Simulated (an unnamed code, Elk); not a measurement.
# HfN2: X-ray structure factors from the self-consistent density, part 2 of 2

Structure refinements treat a crystal as free atoms side by side. For a made-up structure of HfN2 (cell and positions from a PBE relaxation) the runs below show what the calculated density changes in F(hkl).

Elk 11.2.3 (patched build); all-electron DFT.

So far: The structure; Ground state and structure factors; The highest occupied states alone.

The structure was built from a prototype and need not be the compound's stable phase.

## 4. Another functional

Level of this step: DFT, PBEsol, all-electron APW+lo, Dirac cores, scalar-relativistic bands, static density, no spin (Elk).

The difference from free atoms is small, so it is set against the change that PBEsol makes.

Contents of elk.in:

```
tasks
  0
  195

xctype
  22

spinpol
  .false.

rgkmax
  7.0

gmaxvr
  14.0

lmaxo
  7

lmaxapw
  8

swidth
  0.002

tshift
  .false.

ramdisk
  .false.

hmaxvr
  5.5

maxscl
  120

epspot
  1e-06

sppath
  './'

avec
  6.52717202137 -0.00000000000 0.00000000000
  -3.26358601069 5.65269678538 -0.00000000000
  0.00000000000 -0.00000000000 5.51309115044

atoms
  2
  'Hf.in'
  1
  0.0000000000 -0.0000000000 -0.0000000000   0.000000 0.000000 0.000000
  'N.in'
  2
  0.6666666667 0.3333333333 0.5000000000   0.000000 0.000000 0.000000
  0.3333333333 0.6666666667 0.5000000000   0.000000 0.000000 0.000000

ngridk
  8 8 8
```

Launch:

```bash
$ OMP_NUM_THREADS=4 elk
```

Numbers of over 12 decimals in the logs are rounded to 6 here.

The log of the run:

```text
┌─────────────────────────┐
│ Elk code version 11.2.3 │
└─────────────────────────┘

All units are atomic (Hartree, Bohr, etc.)

┌─────────────────────────────────────────────────┐
│ Ground-state run starting from atomic densities │
└─────────────────────────────────────────────────┘

Lattice vectors :
   6.527172021      -0.000000000       0.000000000
  -3.263586011       5.652696785      -0.000000000
   0.000000000      -0.000000000       5.513091150

Reciprocal lattice vectors :
  0.9626198431      0.5557688255       0.000000000
[...]
valence                     :    36.00000000
 interstitial                :    2.881997684
 muffin-tins (core leakage)
  species : 1 (Hf)
[...]
species : 2 (N)
   atom 1                    :    6.371274183     ( -0.7441202676E-07)
   atom 2                    :    6.371274183     ( -0.7441202676E-07)
 total in muffin-tins        :    83.11800232
 total calculated charge     :    85.99900439
 total charge                :    86.00000000
 error                       :   0.9956051774E-03

┌──────────────────────────────┐
│ Self-consistent loop stopped │
└──────────────────────────────┘

Wrote STATE.OUT
[key lines of the parts left out:]
total energy                :     -15202.370091810
```

Against the first run R = 0.01 %; the largest change is -0.041 at 110.

## 5. Basis size

A smaller basis shows how fast F responds to it; the change is likely larger than the basis error of the first run, but doesn't show convergence.

elk.in, as its differences from that of step 4:

```diff
@@ -5,3 +5,3 @@
 xctype
-  22
+  20
 
@@ -11,3 +11,3 @@
 rgkmax
-  7.0
+  5.5
```

Launch:

```bash
$ OMP_NUM_THREADS=4 elk
```

The log of the run:

```text
┌─────────────────────────┐
│ Elk code version 11.2.3 │
└─────────────────────────┘

All units are atomic (Hartree, Bohr, etc.)

┌─────────────────────────────────────────────────┐
│ Ground-state run starting from atomic densities │
└─────────────────────────────────────────────────┘

Lattice vectors :
   6.527172021      -0.000000000       0.000000000
  -3.263586011       5.652696785      -0.000000000
   0.000000000      -0.000000000       5.513091150

Reciprocal lattice vectors :
  0.9626198431      0.5557688255       0.000000000
[...]
valence                     :    36.00000000
 interstitial                :    2.951085520
 muffin-tins (core leakage)
  species : 1 (Hf)
[...]
species : 2 (N)
   atom 1                    :    6.356307935     ( -0.8282573427E-07)
   atom 2                    :    6.356307935     ( -0.8282573427E-07)
 total in muffin-tins        :    83.04891448
 total calculated charge     :    85.99873767
 total charge                :    86.00000000
 error                       :   0.1262326205E-02

┌──────────────────────────────┐
│ Self-consistent loop stopped │
└──────────────────────────────┘

Wrote STATE.OUT
[key lines of the parts left out:]
total energy                :     -15207.255266694
```

Against the first run R = 0.02 %; the largest change is -0.047 at 003.

## 6. Basis size

The basis and the expansions that go with it are enlarged, to see whether the differences are converged.

elk.in, as its differences from that of step 5:

```diff
@@ -11,12 +11,12 @@
 rgkmax
-  5.5
+  8.5
 
 gmaxvr
-  14.0
+  18.0
 
 lmaxo
-  7
+  9
 
 lmaxapw
-  8
+  10
```

Launch:

```bash
$ OMP_NUM_THREADS=4 elk
```

The log of the run:

```text
┌─────────────────────────┐
│ Elk code version 11.2.3 │
└─────────────────────────┘

All units are atomic (Hartree, Bohr, etc.)

┌─────────────────────────────────────────────────┐
│ Ground-state run starting from atomic densities │
└─────────────────────────────────────────────────┘

Lattice vectors :
   6.527172021      -0.000000000       0.000000000
  -3.263586011       5.652696785      -0.000000000
   0.000000000      -0.000000000       5.513091150

Reciprocal lattice vectors :
  0.9626198431      0.5557688255       0.000000000
[...]
valence                     :    36.00000000
 interstitial                :    2.852946744
 muffin-tins (core leakage)
  species : 1 (Hf)
[...]
species : 2 (N)
   atom 1                    :    6.398827969     ( -0.8194067069E-07)
   atom 2                    :    6.398827969     ( -0.8194067069E-07)
 total in muffin-tins        :    83.14705326
 total calculated charge     :    85.99967035
 total charge                :    86.00000000
 error                       :   0.3296484680E-03

┌──────────────────────────────┐
│ Self-consistent loop stopped │
└──────────────────────────────┘

Wrote STATE.OUT
[key lines of the parts left out:]
total energy                :     -15207.305733575
```

Against the first run R = 0.01 %; the largest change is +0.007 at 113.

## 7. Settings against the effect

| run | R against the first run (%) | R against neutral atoms, low angle (%) |
| --- | --- | --- |
| PBE, rgkmax 7 | 0.00 | 0.31 |
| PBEsol | 0.01 | 0.30 |
| rgkmax 5.5 | 0.02 | 0.30 |
| rgkmax 8.5 with larger expansions | 0.01 | 0.31 |

## 8. Outcome

- R against neutral atoms, sin θ/λ < 0.3 Å⁻¹: 0.31 %
- R against neutral atoms, 0.3 to 0.82 Å⁻¹: 0.20 %

Independent neutral atoms miss the calculated amplitudes by R = 0.31 % below 0.3 Å⁻¹ and 0.20 % from there to 0.82 Å⁻¹; by shells, 0.31 % 0.15 to 0.3 (4 forms), 0.19 % 0.3 to 0.45 (7 forms), 0.20 % above 0.45 (33 forms). Bonding, aspherical density and the tables' own atoms all enter these figures, and the runs don't part them. The largest change of an amplitude is -0.52 electrons, at 001. The window's part falls from 26.0 electrons at the origin to at most 6.45 between 0.45 and 0.82 Å⁻¹, where compact states inside the window still scatter. The window holds more than the 14 outer electrons of the free atoms, so shallow core shells lie inside it. Below 0.3 Å⁻¹ the changes that finished (PBEsol, rgkmax 5.5 and rgkmax 8.5 with larger expansions) move F by R = 0.05 % at most, against the 0.31 % that separates it from free atoms. The k-mesh has no finished test. Spin-orbit coupling is left out, which can matter for elements this heavy. Part of the difference isn't bonding: the tables are fits to free atoms and ions calculated by other methods than this functional. Thermal motion, anomalous dispersion and extinction are left out.

[Logs are printed without paths, hosts, clocks, repeated set-up lines and the standing remarks that a program may print on its own settings, such as how far it seeks lower states.]

[Hosts, paths, dates, database ids (printed as entryN), source tags and the programs' standing remarks are cut or masked in the printed files.]
